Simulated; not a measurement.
## MoS2 monolayer (2H): optical mode 5 A1' to A1 against strain, fitted and tested on a withheld row

System: MoS2 monolayer (2H), 1 Mo and 2 S in the cell.

Method: DFT PBEsol, scalar-relativistic, plane waves, PAW; PAW set soft_1. Settings shared by all rows: cutoff 420 eV, 12×12×1 k-mesh. The width is clamped, so the contraction across the strain that a free sheet shows is left out. These are harmonic frequencies at zero temperature: anharmonic shifts, linewidths and thermal expansion are left out. The starting cell was built on a prototype and not taken from a measurement. The PAW files were made for PBE; the program adapts parts of them to the functional of the run, but their partial waves stay those of PBE, an approximation that was not tested in this session. Only the zone centre was solved, so an instability at another wavevector cannot show here. In a sheet the LO-TO splitting vanishes at the zone centre, so no such term is missing here.

Optical modes are counted from below at rest and tracked from member to member by their patterns, and modes that stay within 0.3 cm⁻¹ of each other stand once; the cell is clamped and the atoms are relaxed.

Results; the value marked ? is withheld:

| strain (%) | optical mode 5 A1' to A1 (cm⁻¹) |
| --- | --- |
| -3 | 410.81 |
| -2 | 408.94 |
| -1 | 407.60 |
| 0 | 406.70 |
| 1 | 406.11 |
| 2 | 405.72 |
| 3 | ? |
| 4 | 405.22 |
| 5 | 405.04 |

What optical mode 5 A1' to A1 should the row at strain = 3 % hold? Fit a suitable law to the other rows.

**Law.** A mode that keeps its pattern shifts smoothly with strain, linearly at first; a cubic holds the slope and its change. In symbols, ω = c0 + c1 x + c2 x² + c3 x³, x in %, with optical mode 5 A1' to A1 in cm⁻¹.

**Fit.** Least squares on 8 rows gives c0 = 406.694, c1 = -0.75125, c2 = 0.15953 and c3 = -0.015273.

```csv
strain (%),computed,fit,computed − fit
-3,410.81,410.796,0.014
-2,408.94,408.957,-0.017
-1,407.60,407.620,-0.020
0,406.70,406.694,0.006
1,406.11,406.087,0.023
2,405.72,405.707,0.013
4,405.22,405.264,-0.044
5,405.04,405.017,0.023
```

At zero strain the mode shifts by -0.751 cm⁻¹, or -0.185 %, for each percent of strain.

**Prediction.** At strain = 3 % the law predicts 405.464 cm⁻¹. The computed value is 405.44 cm⁻¹, 0.024 below the prediction (under 0.1 % of it). The row lies between fitted rows, so this is an interpolation. The miss is about equal to the rms residual of the fit, 0.023.

Measured cost of this study's runs, whether or not they are used above (PBEsol, MoS2, 3 atoms, k-mesh 12×12×1, cutoff 420 eV), all on 4 threads of Intel Xeon Platinum 8488C (Sapphire Rapids), shared host:

| run | runs | wall time |
| --- | --- | --- |
| cell relaxation | 2 | 6.2 to 11 s each |
| DFPT phonons | 9 | 22 to 28 s each |
| relaxation of atoms | 8 | 15 to 19 s each |

[Logs are printed without paths, hosts, clocks, repeated set-up lines and the standing remarks that a program may print on its own settings, such as how far it seeks lower states.]

[Hosts, paths, dates, database ids (printed as entryN), source tags and the programs' standing remarks are cut or masked in the printed files.]
